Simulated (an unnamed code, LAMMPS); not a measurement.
# Li+ triflate in propylene carbonate and dimethoxyethane at 290 K (166 atoms): cost and accuracy of settings, part 4 of 4

One fixed geometry of Li+ triflate in propylene carbonate and dimethoxyethane at 290 K (166 atoms) is solved on a ladder of settings. A setting counts as converged where the r.m.s. difference of forces stays under 1 % of the r.m.s. force.

unnamed code; Kohn-Sham DFT, PBE+D4, PAW (set soft_2), plane waves.

The cell: 42 C, 30 O, 84 H, 2 S, 6 F and 2 Li. The network of contacts between molecules at the start is that of the classical potential that made the cell. The density was typed from a rule of thumb and may lie off the real one at this temperature. Sampling is at Γ alone, for a cell whose shortest periodic width is 12 Å.

So far. Step 10 (Charge -1 (smearing 0.025 eV, spin polarised)): Forces differ from the reference by 72 meV/Å r.m.s., 7.7 % of their size. It took 1.8 times the reference's time (shared host, so rough). The charged cell sits on a uniform background, and 4 levels, counted over both spins, are partly filled, with a moment of 0.00 μB; smearing, self-interaction or a start without moments can each leave the charge so.

## 12. JTH PAW set (1500 eV)

Another set of potentials is tried, to see how much of the result hangs on them. Both sets freeze the same number of core electrons. Besides, the cutoff goes from 420 to 1500 eV.

This step: Kohn-Sham DFT, PBE+D4, PAW (jth set), plane waves (unnamed code).

Input file input.yaml:

```yaml
crystal:
  lattice:
    - [12.20435, 0.0, 0.0]
    - [0.0, 12.20435, 0.0]
    - [0.0, 0.0, 12.20435]
  atoms:
    [... the 166 atom lines of step 3 ...]
kpoints:
  mp_grid: { grid: [1, 1, 1] }
hamiltonian:
  xc: pbe
  dispersion: d4
  pseudopotentials: { kind: paw, source: jth }
scf:
  occupations: { method: fixed }
output:
  forces: true
  stress: true
  populations: true
  dos:
    method: { smearing: { sigma: 0.1 } }
    de: 0.1
    projected: { site_lists: { C: [C], F: [F], H: [H], Li: [Li], O: [O] } }
  eigenvalues: true
```

On the command line:

```
dft run input.yaml --threads 8 --pin off --max-ram 15872MiB --backend cpu --events-out ev --progress --plain --runs-dir out
```

Numbers of over 12 decimals in the logs are rounded to 6 here.

The program printed:

```text
Warning: <dir> the checks of this C dataset prove no rule for summing its radial tables, as where they were carried onto another mesh than they were made on, and Gregory's rule is taken, under which a leading mesh point left out moves its sums only by what lay on the interval it spanned. [...]
Warning: <dir> the checks of this O dataset prove no rule for summing its radial tables, as where they were carried onto another mesh than they were made on, and Gregory's rule is taken, under which a leading mesh point left out moves its sums only by what lay on the interval it spanned. [...]
Warning: <dir> the checks of this H dataset prove no rule for summing its radial tables, as where they were carried onto another mesh than they were made on, and Gregory's rule is taken, under which a leading mesh point left out moves its sums only by what lay on the interval it spanned. [...]
Warning: <dir> the checks of this S dataset prove no rule for summing its radial tables, as where they were carried onto another mesh than they were made on, and Gregory's rule is taken, under which a leading mesh point left out moves its sums only by what lay on the interval it spanned. [...]
Warning: <dir> the checks of this F dataset prove no rule for summing its radial tables, as where they were carried onto another mesh than they were made on, and Gregory's rule is taken, under which a leading mesh point left out moves its sums only by what lay on the interval it spanned. [...]
Warning: <dir> the checks of this Li dataset prove no rule for summing its radial tables, as where they were carried onto another mesh than they were made on, and Gregory's rule is taken, under which a leading mesh point left out moves its sums only by what lay on the interval it spanned. [...]
[...]
Crystal: 166 atoms, lattice volume = 1817.791 Å³
Basis set: ecut = 1500 eV, 240129 PW (Γ), exchange–correlation on 450×450×450 points (8 copies of the dense FFT grid, shifted against one another)
Bands: 412, of which v1, the nominal top of the filled ones, is band 246 counted from 1 (245 counted from 0)
Symmetry: 1 space group operations
[...]
k-points: 1
[...]
SCF iter   1: F=—  HF=-36110.997117 eV  |F-HF|=—  |Δ(HF+E_count)|=         —  Δρ=1.84e-1  dr2=1.34e3  ethr=3.10e-3  ⟨swp⟩=8.0  Hψ=4425  notcnv=0  defer=162
[...]
SCF iter  15: F=—  HF=-35954.792409 eV  |F-HF|=—  |Δ(HF+E_count)|=   1.14e-6  Δρ=4.62e-6  dr2=4.33e-7  ethr=9.43e-10  ⟨swp⟩=2.0  Hψ=742  notcnv=0  defer=164
SCF iter  16: F=-35954.792409 eV  HF=-35954.792409 eV  |F-HF|=5.34e-8  |Δ(HF+E_count)|=   8.61e-8  Δρ=2.07e-6  dr2=8.56e-8  ethr=2.03e-11  ⟨swp⟩=57.0  Hψ=5369  notcnv=0
SCF 1 converged in 16 iterations: F = -35954.792409 eV  dr2 = 8.56e-8
[...]
SCF converged after 16 iterations
Free energy (F): -35954.792409 eV
[...]
Internal energy: -35954.792409 eV  (E = F + TS)
E sigma→0 (E₀):  -35954.792409 eV
Fermi energy:    -0.418318 eV
[...]
Σ components = -35954.792409   (vs F -35954.792409, Δ=0.00e0)
--- Forces (eV/Å), atoms counted from 1 ---
  atom   1  C      0.42419103     0.30079682    -2.17746748
  atom   2  O     -0.10778407    -1.31267102     1.67537818
  atom   3  C     -0.64286360    -1.55844410    -1.50331138
  atom   4  C     -0.66168268     0.01856480     1.41671759
[...]
atom 166  Li    -0.91296439    -0.00772293     0.04381448
  max |Σ_I F_I| component: 1.86e-4 eV/Å
--- Stress (GPa, compression-positive) ---
        2.164810      -0.132606      -0.251140
       -0.132606       0.700210       0.042086
       -0.251140       0.042086       1.003785
  P = ⅓ Tr σ = 1.2896 GPa (12.896 kbar)
--- Band table (eV) ---
[...]
--- Löwdin populations: 166 sites ---
  site symbol       q [e]
     0      C      4.2146
     1      O      6.2681
     2      C      4.0525
[...]
165     Li      2.8738
  spilling = 0.013733 (of n_electrons = 492.000000)
```

Run time: 1.8 min. Hardware: 8 threads of Intel Xeon Platinum 8559C (Emerald Rapids), shared host; peak memory 15 GiB; 13 min of CPU time.

The program notes that it cut back its work space to fit the memory limit. Further notices: radial quadrature taken.

Keys that differ from the reference: hamiltonian.pseudopotentials.kind = "paw" and hamiltonian.pseudopotentials.source = "jth".

Forces differ from the reference by 23 meV/Å r.m.s., 2.5 % of their size; the pressure by -0.024 GPa and the gap by -0.023 eV. It took 1.8 min and 16 cycles; the reference's time can't be set against it, since the two runs asked for unlike analyses.

Runs without a result: support functions high (refused); support functions high (refused).

## 13. The ladder side by side

Each row is set against the plane-wave reference (Kohn-Sham DFT, PBE+D4, PAW (set soft_2), plane waves; r.m.s. force component 0.929 eV/Å). Energies are set beside the reference only for runs with its functional, potentials and electron count. The program adds a Pulay correction for the finite basis to its stress, so pressure follows the cutoff otherwise than in a code without one. Times are for 8 threads of Intel Xeon Platinum 8559C (Emerald Rapids), shared host. The reference's time includes grids, which some other runs skip.

| run | Δ force, r.m.s. (meV/Å) | share of r.m.s. force (%) | Δ energy (meV/atom) | Δ pressure (GPa) | Δ gap (eV) | cycles | time | host memory (GiB) |
| --- | --- | --- | --- | --- | --- | --- | --- | --- |
| reference | - | - | - | - | - | 11 | 9.7 s | 2.6 |
| functional PBEsol+D4 | 149 | 16.1 | - | -0.770 | -0.0664 | 11 | 9.2 s | 2.6 |
| functional LDA (no dispersion) | 310 | 33.4 | - | -2.43 | -0.195 | 12 | 8.2 s | 2.4 |
| dispersion D3(BJ)+ATM | 9.46 | 1.02 | - | 0.0225 | 0 | 11 | 9.2 s | 2.6 |
| cutoff 500 eV | 4.38 | 0.472 | -2.97 | -0.0145 | 3.0e-4 | 11 | 11 s | 3.1 |
| charge -1 (smearing 0.025 eV, spin polarised) | 71.9 | 7.75 | - | - | - | 25 | 18 s | 4.0 |
| functional HSE06+D4 | 308 | 33.2 | - | -2.90 | 1.82 | 20 | 2.2 min | 6.0 |
| JTH PAW set (1500 eV) | 23.4 | 2.52 | - | -0.024 | -0.023 | 16 | 1.8 min | 15 |

## 14. The reference in detail

The comparisons rest on this run, so its electronic structure is set out here.

Neighbours are counted within 1.34 Å (H-C), 1.85 Å (C-C), 1.73 Å (C-O), 1.62 Å (C-F), 2.21 Å (C-S), 2.58 Å (O-Li), 1.88 Å (O-S).

Length of the force by element and coordination:

```
element  coordination  atoms  mean length of the force (eV/Å)  spread  least   most
      C           all     42                             2.08    1.02  0.396   5.19
      C             3      4                             2.63    1.35  0.550   4.34
      C             4     38                             2.02   0.956  0.396   5.19
      F           all      6                            0.883   0.406  0.301   1.45
      H           all     84                             1.02   0.524   0.15   2.75
     Li           all      2                            0.630   0.269  0.362  0.899
      O           all     30                             1.44   0.607  0.452   2.83
      O             1      7                             1.13   0.436  0.538   1.84
      O             2     16                             1.53   0.683  0.452   2.83
      O             3      7                             1.55   0.445  0.892   2.16
      S           all      2                             2.65   0.558   2.09   3.21
```

Löwdin charges by element and coordination (they lack the spilled electrons, 0.041 e an atom on average):

```csv
element,coordination,atoms,mean charge (e),spread,least,most
C,all,42,-0.0274,0.322,-0.477,0.712
C,3,4,0.700,0.0074,0.692,0.712
C,4,38,-0.104,0.230,-0.477,0.633
F,all,6,-0.226,0.0094,-0.243,-0.214
H,all,84,0.190,0.0185,0.138,0.223
Li,all,2,0.752,0.0047,0.748,0.757
O,all,30,-0.425,0.190,-0.819,-0.221
O,1,7,-0.677,0.176,-0.806,-0.379
O,2,16,-0.344,0.135,-0.819,-0.221
O,3,7,-0.359,0.0117,-0.383,-0.344
S,all,2,2.30,0.0173,2.29,2.32
```

States in the cell by windows of 1 eV, zero at the Fermi level; the larger projections on atomic orbitals stand beside the total:

| from (eV) | to (eV) | total | C p | O p | H s | F p | C s |
| --- | --- | --- | --- | --- | --- | --- | --- |
| -14 | -13 | 13.3 | 1.2 | 2.2 | 2.4 | 0.0 | 7.0 |
| -13 | -12 | 10.4 | 1.3 | 1.1 | 1.4 | 1.3 | 3.5 |
| -12 | -11 | 21.8 | 2.5 | 4.2 | 5.5 | 0.0 | 8.4 |
| -11 | -10 | 17.3 | 3.7 | 2.8 | 3.1 | 1.2 | 3.8 |
| -10 | -9 | 23.2 | 5.8 | 3.7 | 3.5 | 3.6 | 3.8 |
| -9 | -8 | 7.3 | 2.3 | 1.4 | 0.5 | 2.4 | 0.1 |
| -8 | -7 | 31.7 | 13.2 | 9.3 | 4.7 | 0.8 | 0.9 |
| -7 | -6 | 36.3 | 16.4 | 10.3 | 5.6 | 1.5 | 0.8 |
| -6 | -5 | 63.2 | 19.8 | 19.6 | 8.2 | 9.7 | 0.6 |
| -5 | -4 | 49.1 | 18.1 | 10.7 | 8.9 | 9.4 | 0.4 |
| -4 | -3 | 42.4 | 19.9 | 8.5 | 11.4 | 1.2 | 0.2 |
| -3 | -2 | 33.4 | 6.7 | 20.4 | 4.3 | 0.1 | 0.2 |
| -2 | -1 | 35.4 | 4.1 | 26.3 | 2.6 | 0.8 | 0.4 |
| -1 | 0 | 24.0 | 1.7 | 18.3 | 3.5 | 0.0 | 0.1 |
| 0 | 1 | 0.5 | 0.1 | 0.3 | 0.1 | 0.0 | 0.0 |
| 1 | 4 | 0.0 | 0.0 | 0.0 | 0.0 | 0.0 | 0.0 |
| 4 | 5 | 13.3 | 4.9 | 3.2 | 2.0 | 0.0 | 0.8 |

The curve was stored every 0.10 eV, coarse against its broadening of 0.08 eV, so these counts are rough.

With fixed occupations the program's Fermi level is the highest filled level; weight inside the gap is the broadening of levels at its edges.

Between -26 and -14 eV lie 75 more states.

Not all projections were asked for or kept, so they needn't add up to the total.

The levels nearest the highest filled one (over half full), pooled over k-points and spins:

| level less the highest filled one (eV) | occupation |
| --- | --- |
| -0.474 | 2 |
| -0.412 | 2 |
| -0.406 | 2 |
| -0.321 | 2 |
| -0.153 | 2 |
| 0 | 2 |
| 4.16 | 0 |
| 4.40 | 0 |
| 4.46 | 0 |
| 4.68 | 0 |
| 4.72 | 0 |
| 4.85 | 0 |

Valence density in the bc plane at fractional x = 0.350, with atoms of H and C and O and F and Li within 0.2 Å of it. It is the smooth field of the valence electrons, not physical close to the nuclei.

Ten steps, logarithmic in the rise over the least value, from '0' (0.00 × 1e0 e/Å³) to '9' (9.42 × 1e0 e/Å³), each cell a mean:
```
3221221000001234566775200000134444
5444664200000135665431000000256556
5546886310000123454211000000123455
3335675311000012343321110000001223
2224565543200012355422110000000111
2455666776410013687531000000000001
3576545676410024798631000000000001
2465322343213543465410000000011101
1222100111016872122100000000123210
0000001100003541110000000001234310
0000013321000112221000000001233221
0000024532100112333210000012332211
0000012322100012345432100012221110
0000011221100002356653200000100000
0012332222221013566543210000000000
0024665333431013554322100000000000
0025775322321001222100000000000000
0013554311100000000000000000000000
0134566531000000000000000000000000
0256666531000000000000110000000000
0245443320000000000000000000000000
0011111000000000001221000000000000
0000000000000111125774100000000000
1100000000001223347996200000011111
```
Columns run along b (12.2 Å), rows up along c (12.2 Å). Atoms in or near the plane, at fractional coordinates: H at (0.20, 0.52), H at (0.08, 0.17), C at (0.54, 0.42), H at (0.48, 0.35), C at (0.16, 0.78), H at (0.88, 0.94), O at (0.52, 0.73), C at (0.49, 0.94), F at (0.58, 0.01), Li at (0.39, 0.64).

Electrostatic potential energy in the bc plane at fractional x = 0.350, with atoms of H and C and O and F and Li within 0.2 Å of it. With pseudopotentials it is smooth inside the atoms' cores, unlike the true potential.

Values in eV, 13 rows by 16 columns, each cell a mean:
```
 -4  -1  -3   5   6   5   1 -29 -32 -13   4   6   5  -5 -16 -19
 -8 -14 -34  -3   6   6   3  -8 -11   0   5   6   5   3  -2 -13
  1  -8 -34 -19  -2   6   5  -1 -16  -3   5   6   5   5   4   3
 -4 -22 -18 -21 -17   3   1 -11 -35  -1   6   6   5   4   4   4
  4   1   4   5   4  -6 -25  -3   3   6   6   5   5   3  -2   4
  5   5   3  -3   3   1  -4   3   5   6   5   5   4   2   0   4
  4   5   1 -10   3   4   5   3  -5   0   4   5   3  -1   3   4
  5   6   4   2   3   4   4  -1 -34 -19   1   4   5   5   5   5
  6   0 -17   0  -2  -3   3 -11  -8   1   3   5   5   5   5   5
  5   0 -18  -3   3   3   4   4   4   4   4   5   5   5   5   5
  1 -21 -31 -13   3   5   5   5   5   4   3   4   5   5   5   4
  3  -1   1   3   5   5   5   5   5   4   4   5   5   4   5   4
  4   4   5   5   5   5   4   0 -13 -31   0   5   5   4   4   4
```
Columns run along b (12.2 Å; values clipped at the 3rd and 97th percentile), rows up along c (12.2 Å). Atoms in or near the plane, at fractional coordinates: H at (0.20, 0.52), H at (0.08, 0.17), C at (0.54, 0.42), H at (0.48, 0.35), C at (0.16, 0.78), H at (0.88, 0.94), O at (0.52, 0.73), C at (0.49, 0.94), F at (0.58, 0.01), Li at (0.39, 0.64).

Mean Löwdin charges: C -0.03, F -0.23, H +0.19, Li +0.75, O -0.42, S +2.30 e (they miss 1.4 % of the electrons, so they add up to more than the cell's charge).

## 15. Structure statistics

Bonds and neighbours are counted at the geometry of the runs.

Density 1.15 g/cm³, 10.95 Å³ an atom.

g(r), total and by pair (bins of 0.2 Å):

| r (Å) | total | H-H | H-C | H-O | H-F | H-Li | H-S |
| --- | --- | --- | --- | --- | --- | --- | --- |
| 1.00 | 2.02 | 0.00 | 7.90 | 0.00 | 0.00 | 0.00 | 0.00 |
| 1.20 | 1.78 | 0.00 | 6.40 | 0.00 | 0.00 | 0.00 | 0.00 |
| 1.40 | 1.48 | 0.00 | 0.00 | 0.00 | 0.00 | 0.00 | 0.00 |
| 1.60 | 0.35 | 0.58 | 0.00 | 0.00 | 0.00 | 0.00 | 0.00 |
| 1.80 | 0.97 | 3.53 | 0.00 | 0.00 | 0.00 | 0.00 | 0.00 |
| 2.00 | 0.76 | 0.20 | 0.29 | 3.11 | 0.00 | 0.00 | 0.00 |
| 2.20 | 1.32 | 0.58 | 1.99 | 1.70 | 0.00 | 0.00 | 0.00 |
| 2.40 | 0.95 | 1.39 | 0.35 | 0.44 | 1.25 | 0.70 | 0.00 |
| 2.60 | 0.99 | 1.15 | 1.20 | 0.97 | 1.48 | 0.00 | 0.00 |
| 2.80 | 0.74 | 0.96 | 0.55 | 1.14 | 0.56 | 1.66 | 0.00 |
| 3.00 | 0.75 | 1.00 | 0.70 | 0.95 | 0.32 | 0.51 | 0.47 |
| 3.20 | 0.91 | 0.88 | 1.04 | 1.38 | 0.57 | 0.81 | 0.40 |
| 3.40 | 0.95 | 0.88 | 1.08 | 0.93 | 1.00 | 2.62 | 0.78 |
| 3.60 | 0.93 | 0.84 | 0.92 | 0.73 | 0.89 | 2.71 | 2.37 |
| 3.80 | 0.93 | 0.83 | 1.00 | 0.86 | 1.30 | 2.67 | 0.61 |
| 4.00 | 1.03 | 1.13 | 1.14 | 0.69 | 1.33 | 1.60 | 1.60 |
| 4.20 | 1.01 | 0.95 | 1.07 | 1.22 | 0.65 | 0.50 | 1.73 |
| 4.40 | 1.03 | 1.20 | 0.79 | 1.08 | 0.97 | 0.46 | 1.97 |
| 4.60 | 0.99 | 1.00 | 1.02 | 1.23 | 0.81 | 0.61 | 0.81 |
| 4.80 | 1.02 | 0.95 | 0.95 | 1.38 | 0.87 | 0.38 | 0.57 |
| 5.00 | 1.06 | 0.93 | 1.14 | 1.06 | 1.03 | 0.51 | 1.54 |
| 5.20 | 1.06 | 0.97 | 1.11 | 0.95 | 1.55 | 0.64 | 2.21 |
| 5.40 | 1.02 | 0.96 | 0.95 | 1.01 | 1.24 | 1.31 | 1.05 |
| 5.60 | 1.07 | 0.94 | 1.00 | 1.13 | 0.91 | 0.84 | 1.24 |
| 5.80 | 1.02 | 0.99 | 0.95 | 1.06 | 1.28 | 0.89 | 1.14 |
| 6.00 | 0.97 | 0.94 | 1.10 | 0.94 | 1.28 | 1.79 | 0.83 |

Bonds by pair of elements; cutoffs follow the first minimum of g(r), held within bounds set by covalent radii, and pairs that aren't listed don't count as bonded:

```
pair A-B  cutoff (Å)  bonds  mean length (Å)  spread (Å)  shortest (Å)  B about A  A about B
     H-C        1.34     84             1.10       0.031          1.03          1          2
     C-C        1.85     14             1.51       0.027          1.46      0.667      0.667
     C-O        1.73     44             1.40       0.068          1.20       1.05       1.47
     C-F        1.62      6             1.37       0.015          1.35      0.143          1
     C-S        2.21      2             1.83       0.006          1.82      0.048          1
    O-Li        2.58     10             2.02       0.119          1.81      0.333          5
     O-S        1.88      6             1.46       0.016          1.43        0.2          3
```

How many atoms have how many bonded neighbours:

```
element  mean   1   2  3   4  5
      C  3.90   0   0  4  38  0
      F     1   6   0  0   0  0
      H     1  84   0  0   0  0
     Li     5   0   0  0   0  2
      O     2   7  16  7   0  0
      S     4   0   0  0   2  0
```

Bond angles, per cent of each kind in bins of 5°:

| angle (°) | H-C-O | H-C-H | C-C-H | C-C-O | C-O-C |
| --- | --- | --- | --- | --- | --- |
| 95–100 | 0.0 | 3.1 | 0.0 | 4.2 | 0.0 |
| 100–105 | 8.3 | 23.4 | 3.9 | 25.0 | 20.0 |
| 105–110 | 43.1 | 28.1 | 36.5 | 45.8 | 50.0 |
| 110–115 | 44.4 | 37.5 | 50.0 | 25.0 | 30.0 |
| 115–120 | 4.2 | 6.2 | 9.6 | 0.0 | 0.0 |
| 120–125 | 0.0 | 1.6 | 0.0 | 0.0 | 0.0 |

Bond angles (no mean is given where the spread exceeds 20°):

```csv
angle,count,mean (°),spread (°)
H-C-O,72,110,3.3
H-C-H,64,109,4.4
C-C-H,52,111,3.4
C-C-O,24,107,4.1
C-O-C,20,108,3.4
```

Bond length by coordination (bonds to H left out):

```
element  coordination  atoms  mean bond length (Å)
      C             3      4                  1.31
      C             4     38                  1.47
      O             1      7                  1.39
      O             2     16                  1.46
      O             3      7                  1.63
```

Rings of the network by King's shortest-path rule, up to 12 atoms, one path for each pair of neighbours; H, halogens, alkali and alkaline-earth atoms are left out, and the last column divides by all other atoms, bonded or not:

```
ring size (atoms)  rings  per network atom
                5      4             0.054
```

With the cutoffs above, 90 % of C atoms have 4, all F atoms have 1, all H atoms have 1 and all Li atoms have 5 bonded neighbours. The H-C-O angle averages 110° with a spread of 3°. All rings counted have 5 atoms.

The surroundings of S158, one of the 2 S atoms, nearest first, numbered as they follow in the input and with coordinates relative to it.

| atom | x | y | z | distance (Å) | bonds | Löwdin charge (e) | Fx | Fy | Fz (eV/Å) |
| --- | --- | --- | --- | --- | --- | --- | --- | --- | --- |
| S158 | 0.00 | 0.00 | 0.00 | 0.00 | 4 | 2.29 | 0.08 | 1.28 | 2.94 |
| O157 | 1.43 | 0.14 | -0.23 | 1.45 | 1 | -0.79 | 0.75 | -0.44 | -0.82 |
| O160 | -0.38 | -1.19 | 0.78 | 1.47 | 1 | -0.78 | 0.00 | 0.24 | -0.80 |
| O159 | -0.55 | 1.27 | 0.52 | 1.48 | 1 | -0.81 | -0.65 | -0.45 | -0.48 |
| C161 | -0.76 | -0.23 | -1.66 | 1.83 | 4 | 0.62 | 0.38 | -0.66 | -1.75 |
| F164 | 0.12 | -0.99 | -2.38 | 2.58 | 1 | -0.23 | -0.20 | -0.20 | 0.10 |
| F163 | -1.92 | -0.93 | -1.63 | 2.69 | 1 | -0.22 | 0.14 | 0.76 | 0.01 |
| F162 | -0.91 | 0.92 | -2.42 | 2.74 | 1 | -0.23 | -0.14 | -0.81 | 1.04 |

The column of bonds counts only the pairs H-C within 1.34 Å, C-C within 1.85 Å, C-O within 1.73 Å, C-F within 1.62 Å, C-S within 2.21 Å, O-Li within 2.58 Å, O-S within 1.88 Å; other neighbours, such as metal atoms beside each other in a compound, aren't counted, and periodic images can show an atom twice.

## 16. Outcome

- free energy per atom: -216.5943 eV/atom
- pressure: 1.314 GPa
- r.m.s. force component: 0.9286 eV/Å
- gap (highest filled to lowest empty level): 4.157 eV
- wall time of the 8 DFT runs: 5.1 min

**Reading.** Tightening the reference moves its forces by 0.47 % with a cutoff of 500 eV, within the tolerance. No finished run tests a denser k-mesh on its own, so convergence there is open. Among the changes of functional, dispersion, potentials or spin set against this reference, functional LDA (no dispersion) moves the forces most, by 310 meV/Å r.m.s. (33 %). The gap changes by +1.82 eV with HSE06 (besides, the parameters of the dispersion term change with the functional).

Between filled and empty levels lie 4.16 eV (at Γ alone); a semilocal functional tends to put such gaps too low. In a disordered cell it changes from sample to sample and from frame to frame. With the cutoffs above, 90 % of C atoms have 4, all F atoms have 1, all H atoms have 1 and all Li atoms have 5 bonded neighbours.

What to keep in mind: In the spin-polarised runs the search for a state of lower energy was switched off. The force components of 0.93 eV/Å r.m.s. reflect the temperature of the frame as well as the gap between the generating potential and DFT, above all in bond lengths inside molecules. The pressure of a single frame lacks the kinetic term. Charged cells carry a uniform neutralising background, with no correction for images.

[Logs are printed without paths, hosts, clocks, repeated set-up lines and the standing remarks that a program may print on its own settings, such as how far it seeks lower states.]

[Hosts, paths, dates, database ids (printed as entryN), source tags and the programs' standing remarks are cut or masked in the printed files.]
